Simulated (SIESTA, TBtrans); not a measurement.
# Green-function transport: 3 layers of Ni in Cu(100), on the host's in-plane sites (relaxed at zero bias, lead layers held)

Which level of theory is enough for the transmission of 3 layers of Ni in Cu(100), on the host's in-plane sites (relaxed at zero bias, lead layers held)? The current runs along the third cell vector; the first and last atoms are layers of the leads.

Program: SIESTA 5.4.2 and TBtrans 5.4.2. Level of theory: PBE, numerical atomic orbitals (DZP), PseudoDojo norm-conserving files converted to PSML; other levels are named step by step, in the first sound run; inputs show where later runs differ. Results are calculated unless marked as measured.

In doubt: a PseudoDojo file used here is known to give poor structures and forces, which bears on pressures, cells, forces and phonons.

## 1. The starting structure

The cell holds 16 atoms: 13 Cu and 3 Ni. Cell: a = 2.574 Å, b = 2.574 Å, c = 28.598 Å, α = 90.0°, β = 90.0°, γ = 90.0°. Regions: left electrode layer, 4 atoms (4 Cu); scattering region, 8 atoms (5 Cu and 3 Ni); right electrode layer, 4 atoms (4 Cu). The structure's axis is c.

## 2. Relaxing the channel

The cell was put together by a script, and a conductance hangs on how the channel binds, so the channel relaxes first, in a cell of fixed length. The input lists the atoms that are held; the electrode layers are among them, since they must match the electrode run.

Input file RELAX.fdf:

```
SystemLabel RELAX
NumberOfAtoms 16
NumberOfSpecies 2
%block ChemicalSpeciesLabel
  1 29 Cu
  2 28 Ni
%endblock ChemicalSpeciesLabel
LatticeConstant 1.0 Ang
%block LatticeVectors
  2.573869 0.000000 0.000000
  0.000000 2.573869 0.000000
  0.000000 0.000000 28.597607
%endblock LatticeVectors
AtomicCoordinatesFormat Ang
%block AtomicCoordinatesAndAtomicSpecies
  0.000000 0.000000 0.910000 1
  1.286934 1.286934 2.730000 1
  0.000000 0.000000 4.550000 1
  1.286934 1.286934 6.370000 1
  0.000000 0.000000 8.190000 1
  1.286934 1.286934 10.010000 1
  0.000000 0.000000 11.742934 2
  1.286934 1.286934 13.388803 2
  0.000000 0.000000 15.034672 2
  1.286934 1.286934 16.767607 1
  0.000000 0.000000 18.587607 1
  1.286934 1.286934 20.407607 1
  0.000000 0.000000 22.227607 1
  1.286934 1.286934 24.047607 1
  0.000000 0.000000 25.867607 1
  1.286934 1.286934 27.687607 1
%endblock AtomicCoordinatesAndAtomicSpecies
%block DM.InitSpin
  7 0.70
  8 0.70
  9 0.70
%endblock DM.InitSpin
XC.Functional GGA
XC.Authors PBE
PAO.BasisSize DZP
PAO.EnergyShift 0.01 Ry
PAO.SplitNorm 0.15
Mesh.Cutoff 200 Ry
ElectronicTemperature 1200 K
Spin polarized
MaxSCFIterations 100
SCF.MustConverge false
SCF.DM.Tolerance 0.001
SCF.H.Tolerance 0.01 eV
SCF.Mixer.Method Pulay
SCF.Mixer.Weight 0.1
SCF.Mixer.History 8
WriteMullikenPop 1
%block kgrid.MonkhorstPack
  4 0 0 0.0
  0 4 0 0.0
  0 0 1 0.0
%endblock kgrid.MonkhorstPack
Diag.ParallelOverK true
MD.TypeOfRun Broyden
MD.Steps 14
MD.MaxForceTol 0.1 eV/Ang
MD.MaxDispl 0.15 Ang
Geometry.Must.Converge false
WriteForces true
WriteMDXmol true
%block Geometry.Constraints
  atom [1 -- 4]
  atom [13 -- 16]
%endblock Geometry.Constraints
```

Command:

```
$ OMP_NUM_THREADS=1 mpirun -n 4 siesta RELAX.fdf > relax.out
```

Log:

```text
[set-up: chosen lines alone; mixer, timer, moment and ruler lines and repeats of a warning are left out throughout]
                           *  WELCOME TO SIESTA  *
reinit: Reading from file RELAX.fdf
reinit: System Label: RELAX
Semicore shell(s) with  8 electrons included in the valence for Cu
Semicore shell(s) with  8 electrons included in the valence for Ni
%block PAO.Basis                 # Define Basis set
# WARNING: This information might be incomplete!
Cu                    5                    # Species label, number of l-shells
 n=3   0   1                         # n, l, Nzeta
   2.152
   1.000
 n=4   0   2                         # n, l, Nzeta
   6.292      4.520
   1.000      1.000
 n=3   1   1                         # n, l, Nzeta
   2.384
   1.000
 n=4   1   1                         # n, l, Nzeta
   6.292
   1.000
 n=3   2   2                         # n, l, Nzeta
   4.057      2.474
   1.000      1.000
Ni                    5                    # Species label, number of l-shells
 n=3   0   1                         # n, l, Nzeta
   2.208
   1.000
 n=4   0   2                         # n, l, Nzeta
   6.167      4.453
   1.000      1.000
 n=3   1   1                         # n, l, Nzeta
   2.442
   1.000
 n=4   1   1                         # n, l, Nzeta
   6.167
   1.000
 n=3   2   2                         # n, l, Nzeta
   3.774      2.322
   1.000      1.000
%endblock PAO.Basis
siesta: System type = bulk
initatomlists: Number of atoms, orbitals, and projectors:     16   304   288
redata: Spin configuration                          = collinear
redata: Mesh Cutoff                                 =   200.0000 Ry
redata: Max. number of SCF Iter                     =      100
Total number of electrons:   301.000000
siesta: k-grid: Number of k-points = 11
  [ 1 -- 4 ]
  [ 13 -- 16 ]
                        Begin Broyden opt. move =      0
Attempting to read DM from file... Failed...
InitMesh: MESH = 24 x 24 x 250 = 144000
InitMesh: Mesh cutoff (required, used) =   200.000   211.214 Ry
[...]
iscf     Eharris(eV)        E_KS(eV)     FreeEng(eV)     dDmax    Ef(eV) dHmax(eV)
   scf:    1   -76224.754023   -79256.647045   -79257.505323  1.244082  3.432082365.011245
   scf:    2   336548.266562    50850.170555    50849.959654 26.733654  7.399253**********
   scf:    3  -108524.909601   -76111.127699   -76111.577948 27.130533  3.441049782.001604
   scf:    4   -79162.921794   -80585.126491   -80585.540814  1.047614  0.997247103.456038
   scf:    5   -79870.170449   -80525.487975   -80525.929229  0.487026  0.114185173.771709
   scf:    6   -80651.186732   -80697.922171   -80698.285989  0.300807 -0.750124 70.867540
   scf:    7   -80734.863348   -80745.382710   -80745.706079  0.084342 -0.969857 18.616043
   scf:    8   -80737.758075   -80747.678906   -80747.992605  0.101026 -1.104923 21.050874
   scf:    9   -80744.929347   -80747.265616   -80747.580675  0.047388 -1.224753 21.341390
   scf:   10   -80750.607187   -80749.466816   -80749.779196  0.025803 -1.266651 14.763101
   scf:   11   -80751.435193   -80750.832026   -80751.140721  0.021567 -1.320946  4.186641
   scf:   12   -80750.979025   -80750.914998   -80751.222210  0.003163 -1.327873  2.925109
   scf:   13   -80750.993936   -80750.963696   -80751.269466  0.004331 -1.344900  1.397572
   scf:   14   -80750.987624   -80750.977567   -80751.282606  0.004396 -1.354141  0.856788
   scf:   15   -80750.990274   -80750.984587   -80751.288612  0.007186 -1.373388  0.531789
   scf:   16   -80750.990003   -80750.987618   -80751.290775  0.006127 -1.393345  0.272118
   scf:   17   -80750.989816   -80750.989142   -80751.291395  0.004202 -1.408756  0.159561
   scf:   18   -80750.990606   -80750.989975   -80751.291740  0.001118 -1.415525  0.037869
   scf:   19   -80750.990371   -80750.990176   -80751.291774  0.000290 -1.416792  0.022567
   scf:   20   -80750.990475   -80750.990326   -80751.291799  0.000158 -1.416703  0.031067
   scf:   21   -80750.991396   -80750.990864   -80751.291852  0.000583 -1.417618  0.037775
   scf:   22   -80750.991162   -80750.991015   -80751.291862  0.000411 -1.418827  0.014363
   scf:   23   -80750.991286   -80750.991150   -80751.291871  0.000168 -1.418576  0.016348
   scf:   24   -80750.992362   -80750.991754   -80751.291899  0.000717 -1.418132  0.013524
   scf:   25   -80750.992107   -80750.991931   -80751.291903  0.000209 -1.418108  0.006482
SCF Convergence by DM+H criterion
max |DM_out - DM_in|         :     0.0002093990
max |H_out - H_in|      (eV) :     0.0064815342
SCF cycle converged after 25 iterations
[...]
siesta: E_KS(eV) =           -80750.9919
[...]
Max    0.170352    constrained
[...]
Begin Broyden opt. move =      1
[...]
InitMesh: MESH = 24 x 24 x 250 = 144000
InitMesh: Mesh cutoff (req
[... cut ...]
[...]
Begin Broyden opt. move =      2
[...]
InitMesh: MESH = 24 x 24 x 250 = 144000
InitMesh: Mesh cutoff (required, used) =   200.000   211.214 Ry
[...]
iscf     Eharris(eV)        E_KS(eV)     FreeEng(eV)     dDmax    Ef(eV) dHmax(eV)
   scf:    1   -80717.189572   -80739.708885   -80740.031084  0.050303 -1.337987 36.720984
   scf:    2   447839.062116    94973.239497    94972.830031 44.330830  8.383027**********
   scf:    3   -86485.860485   -80678.740496   -80679.003798 44.351351 -1.621837 91.714760
   scf:    4   -80767.508025   -80748.276532   -80748.577182  0.111632 -1.481208 18.003576
   scf:    5   -80750.566756   -80749.763104   -80750.060557  0.010971 -1.464864 13.044184
   scf:    6   -80751.160149   -80750.587566   -80750.885608  0.010919 -1.446967  7.366460
   scf:    7   -80750.986479   -80750.809865   -80751.108243  0.003817 -1.438637  4.958715
   scf:    8   -80751.057277   -80750.965756   -80751.264667  0.003943 -1.427844  2.087733
   scf:    9   -80751.003080   -80750.998232   -80751.297411  0.002699 -1.419519  0.157109
   scf:   10   -80750.998980   -80750.998686   -80751.297689  0.000910 -1.417698  0.148476
   scf:   11   -80750.998811   -80750.998848   -80751.297850  0.000448 -1.416528  0.032030
   scf:   12   -80750.998816   -80750.998839   -80751.297859  0.000177 -1.416504  0.025012
   scf:   13   -80750.998873   -80750.998860   -80751.297866  0.000156 -1.416371  0.010302
   scf:   14   -80750.998870   -80750.998865   -80751.297867  0.000058 -1.416346  0.005339
SCF Convergence by DM+H criterion
max |DM_out - DM_in|         :     0.0000578222
max |H_out - H_in|      (eV) :     0.0053391381
SCF cycle converged after 14 iterations
[...]
siesta: E_KS(eV) =           -80750.9989
[...]
Max    0.079240    constrained
[...]
outcoor: Relaxed atomic coordinates (Ang):
[...]
siesta: Final energy (eV):
siesta:  Band Struct. =  -11103.367534
siesta:       Kinetic =   37213.035175
siesta:       Hartree =   24076.174651
siesta:         Edftu =       0.000000
siesta:       Eso     =       0.000000
siesta:    Ext. field =       0.000000
siesta:         Exch. =   -9488.837624
siesta:         Corr. =    -505.692265
siesta:     Bulk bias =       0.000000
siesta:   Exch.-corr. =   -9994.529889
siesta:  Ion-electron =  -86130.254624
siesta:       Ion-ion =  -45915.424178
siesta:       Ekinion =       0.000000
siesta: D3 dispersion =       0.000000
siesta:         Total =  -80750.998865
siesta:         Fermi =      -1.416346
[...]
WARNING: BASIS_ENTHALPY and BASIS_HARRIS_ENTHALPY files are deprecated. They will be removed in future releases.
[...]
Mulliken Atomic Populations:
Atom #   charge [q] valence [e]      Sz [e]  Species
     1    -0.000214   19.000214    0.004963  Cu
     2    -0.000358   19.000358    0.004920  Cu
     3     0.000096   18.999904    0.004198  Cu
     4     0.001578   18.998422    0.001912  Cu
     5     0.014663   18.985337   -0.007241  Cu
     6    -0.161607   19.161607   -0.029298  Cu
     7     0.162441   17.837559    0.466739  Ni
     8    -0.032829   18.032829    0.555928  Ni
     9     0.162051   17.837949    0.467425  Ni
    10    -0.161463   19.161463   -0.029346  Cu
    11     0.014003   18.985997   -0.007215  Cu
    12     0.001816   18.998184    0.001890  Cu
    13     0.000601   18.999399    0.004204  Cu
    14    -0.000406   19.000406    0.004923  Cu
    15    -0.000106   19.000106    0.004957  Cu
    16    -0.000264   19.000264    0.004849  Cu
-------------------------------------------
 Total     0.000000                1.453807
[...]
Job completed
Job completed
```

The job ended after 65 s (4 MPI ranks of Arm Neoverse V1, shared host; peak memory 0.85 GiB).

The steps of the relaxation:

```csv
step,energy less that of the first step (eV)
1,0.0000
2,-0.0016
```

The atoms that moved most (Å):

```csv
atom,dx,dy,dz,length
Cu6,0.000,0.000,-0.029,0.029
Cu10,0.000,0.000,0.028,0.028
Cu11,0.000,0.000,-0.008,0.008
Cu5,0.000,0.000,0.007,0.007
```

Final coordinates:

```xyz
16
Lattice="2.5739 0.0000 0.0000 0.0000 2.5739 0.0000 0.0000 0.0000 28.5976" Properties=species:S:1:pos:R:3 pbc="T T T"
Cu    0.0000    0.0000    0.9100
Cu    1.2869    1.2869    2.7300
Cu    0.0000    0.0000    4.5500
Cu    1.2869    1.2869    6.3700
Cu    0.0000    0.0000    8.1972
Cu    1.2869    1.2869    9.9809
Ni    0.0000    0.0000   11.7397
Ni    1.2869    1.2869   13.3907
Ni    0.0000    0.0000   15.0366
Cu    1.2869    1.2869   16.7959
Cu    0.0000    0.0000   18.5793
Cu    1.2869    1.2869   20.4038
Cu    0.0000    0.0000   22.2276
Cu    1.2869    1.2869   24.0476
Cu    0.0000    0.0000   25.8676
Cu    1.2869    1.2869   27.6876
```

Numbers from this step:

* free energy: -80751.2979 eV
* Fermi energy: -1.416 eV
* orbitals: 304
* largest force component on a free atom: 0.07924 eV/Å
* geometry steps: 3

Mulliken moment by atom:

```csv
atom,Mulliken moment (μB)
Cu1,0.005
Cu2,0.005
Cu3,0.004
Cu4,0.002
Cu5,-0.007
Cu6,-0.029
Ni7,0.467
Ni8,0.556
Ni9,0.468
Cu10,-0.029
Cu11,-0.008
Cu12,0.002
Cu13,0.004
Cu14,0.005
Cu15,0.005
Cu16,0.005
```

The path lists 2 of the run's 3 geometries; the energy of the last one is missing from the table. From the first geometry to the last the energy changes by -0.00697 eV.

## 3. The electrode

This step: PBE, numerical atomic orbitals (DZP), PseudoDojo norm-conserving files converted to PSML; periodic bulk run (SIESTA 5.4.2).

System of this step: principal layer of the lead. The cell holds 4 atoms: 4 Cu. Cell: a = 2.574 Å, b = 2.574 Å, c = 7.280 Å, α = 90.0°, β = 90.0°, γ = 90.0°. The structure's axis is c.

First the electrode alone: a periodic run of one principal layer, saved for the self-energies. Its Fermi level is the reference for all that follows.

Input file ELEC.fdf:

```
SystemLabel ELEC
NumberOfAtoms 4
NumberOfSpecies 2
%block ChemicalSpeciesLabel
  1 29 Cu
  2 28 Ni
%endblock ChemicalSpeciesLabel
LatticeConstant 1.0 Ang
%block LatticeVectors
  2.573869 0.000000 0.000000
  0.000000 2.573869 0.000000
  0.000000 0.000000 7.280000
%endblock LatticeVectors
AtomicCoordinatesFormat Ang
%block AtomicCoordinatesAndAtomicSpecies
  0.000000 0.000000 0.910000 1
  1.286934 1.286934 2.730000 1
  0.000000 0.000000 4.550000 1
  1.286934 1.286934 6.370000 1
%endblock AtomicCoordinatesAndAtomicSpecies
%block DM.InitSpin
%endblock DM.InitSpin
XC.Functional GGA
XC.Authors PBE
PAO.BasisSize DZP
PAO.EnergyShift 0.01 Ry
PAO.SplitNorm 0.15
Mesh.Cutoff 300 Ry
ElectronicTemperature 300 K
Spin polarized
MaxSCFIterations 200
SCF.MustConverge true
SCF.DM.Tolerance 0.0001
SCF.H.Tolerance 0.001 eV
SCF.Mixer.Method Pulay
SCF.Mixer.Weight 0.05
SCF.Mixer.History 10
WriteMullikenPop 1
%block kgrid.MonkhorstPack
  10 0 0 0.0
  0 10 0 0.0
  0 0 14 0.0
%endblock kgrid.MonkhorstPack
Diag.ParallelOverK true
TS.HS.Save true
TS.DE.Save true
```

Command:

```
$ OMP_NUM_THREADS=1 mpirun -n 4 siesta ELEC.fdf > periodic.lead.out
```

Log:

```text
[set-up: chosen lines alone; mixer, timer, moment and ruler lines and repeats of a warning are left out throughout]
                           *  WELCOME TO SIESTA  *
reinit: Reading from file ELEC.fdf
*** WARNING:  FDF module: fdf_read: block DM.InitSpin is empty...
reinit: System Label: ELEC
Semicore shell(s) with  8 electrons included in the valence for Cu
Semicore shell(s) with  8 electrons included in the valence for Ni
%block PAO.Basis                 # Define Basis set
# WARNING: This information might be incomplete!
Cu                    5                    # Species label, number of l-shells
 n=3   0   1                         # n, l, Nzeta
   2.152
   1.000
 n=4   0   2                         # n, l, Nzeta
   6.292      4.520
   1.000      1.000
 n=3   1   1                         # n, l, Nzeta
   2.384
   1.000
 n=4   1   1                         # n, l, Nzeta
   6.292
   1.000
 n=3   2   2                         # n, l, Nzeta
   4.057      2.474
   1.000      1.000
Ni                    5                    # Species label, number of l-shells
 n=3   0   1                         # n, l, Nzeta
   2.208
   1.000
 n=4   0   2                         # n, l, Nzeta
   6.167      4.453
   1.000      1.000
 n=3   1   1                         # n, l, Nzeta
   2.442
   1.000
 n=4   1   1                         # n, l, Nzeta
   6.167
   1.000
 n=3   2   2                         # n, l, Nzeta
   3.774      2.322
   1.000      1.000
%endblock PAO.Basis
siesta: System type = bulk
initatomlists: Number of atoms, orbitals, and projectors:      4    76    72
redata: Spin configuration                          = collinear
redata: Mesh Cutoff                                 =   300.0000 Ry
redata: Max. number of SCF Iter                     =      200
Total number of electrons:    76.000000
siesta: k-grid: Number of k-points = 760
Attempting to read DM from file... Failed...
InitMesh: MESH = 30 x 30 x 80 = 72000
InitMesh: Mesh cutoff (required, used) =   300.000   333.748 Ry
[...]
iscf     Eharris(eV)        E_KS(eV)     FreeEng(eV)     dDmax    Ef(eV) dHmax(eV)
   scf:    1   -20458.985975   -20577.881684   -20577.889031  0.927116  3.746215 26.729476
   scf:    2   -20609.999254   -20594.457319   -20594.463731  0.179777  2.907721 22.420619
   scf:    3   -20644.184791   -20633.299508   -20633.303288  0.623145 -0.864593  0.222899
   scf:    4   -20633.321980   -20633.315168   -20633.318667  0.010739 -0.843654  0.258541
   scf:    5   -20633.312623   -20633.315397   -20633.318453  0.031576 -1.021908  0.202466
   scf:    6   -20633.315835   -20633.317989   -20633.321315  0.011769 -1.014779  0.039898
   scf:    7   -20633.319214   -20633.318678   -20633.321918  0.006318 -1.051118  0.033907
mix: Pulay -- inversion failed, > SVD [rank/size] 4 / 6
   scf:    8   -20633.318842   -20633.318786   -20633.322004  0.000553 -1.045868  0.001051
   scf:    9   -20633.318790   -20633.318788   -20633.322004  0.000086 -1.046088  0.000132
SCF Convergence by DM+H criterion
max |DM_out - DM_in|         :     0.0000864785
max |H_out - H_in|      (eV) :     0.0001318020
SCF cycle converged after 9 iterations
[...]
siesta: E_KS(eV) =           -20633.3188
[...]
Max    0.000013    constrained
[...]
siesta: Final energy (eV):
siesta:  Band Struct. =   -2792.903386
siesta:       Kinetic =    9460.153674
siesta:       Hartree =    6201.594819
siesta:         Edftu =       0.000000
siesta:       Eso     =       0.000000
siesta:    Ext. field =       0.000000
siesta:         Exch. =   -2409.182096
siesta:         Corr. =    -127.742722
siesta:     Bulk bias =       0.000000
siesta:   Exch.-corr. =   -2536.924819
siesta:  Ion-electron =  -22032.941791
siesta:       Ion-ion =  -11725.200672
siesta:       Ekinion =       0.000000
siesta: D3 dispersion =       0.000000
siesta:         Total =  -20633.318788
siesta:         Fermi =      -1.046088
[...]
WARNING: BASIS_ENTHALPY and BASIS_HARRIS_ENTHALPY files are deprecated. They will be removed in future releases.
[...]
Mulliken Atomic Populations:
Atom #   charge [q] valence [e]      Sz [e]  Species
     1    -0.000001   19.000001    0.000000  Cu
     2     0.000001   18.999999    0.000000  Cu
     3    -0.000001   19.000001    0.000000  Cu
     4     0.000001   18.999999    0.000000  Cu
-------------------------------------------
 Total    -0.000000                0.000000
[...]
Job completed
Job completed
```

It took 23 s on 4 MPI ranks; peak memory 0.72 GiB.

Numbers from this step:

```
free energy                                    : -20633.3220 eV
Fermi energy                                   : -1.046 eV
orbitals                                       : 76
largest coupling past the next principal layer : 0 eV
```

The Mulliken moment vanishes on all atoms.

SIESTA lists orbital radii in bohr. The longest on the lead's atoms, 6.29 bohr, is 3.33 Å, so two such orbitals overlap up to 6.66 Å; the nearest atoms of layers two apart are 9.28 Å apart. The projectors of the pseudopotentials let the Hamiltonian reach a little farther than the overlap.

The open system couples each principal layer to its neighbours alone. The stored Hamiltonian has no element past the next layer.

(Continued in part 2 of 3.)

[Logs are printed without paths, hosts, clocks, repeated set-up lines and the standing remarks that a program may print on its own settings, such as how far it seeks lower states.]

[Hosts, paths, dates, database ids (printed as entryN), source tags and the programs' standing remarks are cut or masked in the printed files.]

[The hand estimate by Mott's formula is printed only where it lies within 25 % of the full integral.]
